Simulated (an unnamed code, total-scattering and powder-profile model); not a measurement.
# A powder scan of MgNiAg

Simulated profile: kinematic lines, pseudo-Voigt shape with a Gaussian part from the instrument and a Lorentzian part 0.9λ/(D cos θ) + 4ε tan θ from the sample; no absorption or asymmetry.

Set-up: neutrons of λ = 2.41 Å; 5° to 120° in steps of 0.05°; instrument width H² = U tan²θ + V tan θ + W with U = 0.0865, V = -0.0629, W = 0.112 deg²; strongest peak 30000 counts, Poisson noise, background 0.5 % of it at low angle. The phase is pure MgNiAg. A made-up structure: cell and coordinates come from a PBE relaxation of a made-up starting structure. Peaks picked from the smoothed scan:

| 2θ (°) | height | FWHM (°) |
| --- | --- | --- |
| 21.244 | 20.5 | 0.348 |
| 43.261 | 1.6 | 0.382 |
| 57.494 | 5.5 | 0.392 |
| 62.002 | 100.0 | 0.406 |
| 67.151 | 26.1 | 0.412 |
| 74.602 | 71.9 | 0.440 |
| 94.254 | 6.6 | 0.542 |
| 112.825 | 29.7 | 0.666 |
| 117.110 | 3.9 | 0.704 |

Picked widths are read at half the prominence, so those of peaks with close neighbours or at the end of the range are artefacts.

**Task.** Index the well-separated peaks and refine the cell.

On hexagonal axes (1/d² = 4(h² + hk + k²)/(3a²) + l²/c²) the peaks free of neighbours at other d are 21.244° = 001, 57.494° = 100, 62.002° = 101, 67.151° = 003, 74.602° = 012, 112.825° = 110, 117.110° = 111. Least squares on the picked positions gives a = 2.8931 Å, c = 6.5367 Å, r.m.s. 0.0032° in 2θ. The other picked peaks are weak, overlap or lie at the end of the range, and are left out of the fit.

The simulation used a = 2.8931 Å, c = 6.5367 Å in P3m1, with microstrain 0.001; 10 lines above 0.2 % of the strongest lie in the range and 9 maxima were picked. The fitted edges miss the true ones by up to 0.0001 Å.

In the true structure no condition holds for general hkl: the lattice is primitive. The space group sets no further condition on zones or rows. Absences alone leave P3, P-3, P312, P321, P3m1, P31m, P-31m, P-3m1, P6, P-6, P6/m, P622, P6mm, P-6m2, P-62m and P6/mmm; intensities must choose among them.

Cost of the run (unnamed code, cell relaxation, PBE, spin-polarised, MgNiAg, 3 atoms, k-mesh 10×10×4, cutoff 420 eV): 32 s of wall time on 4 threads of Arm Neoverse V1, shared host.

[A formula made up here can match a known compound.]
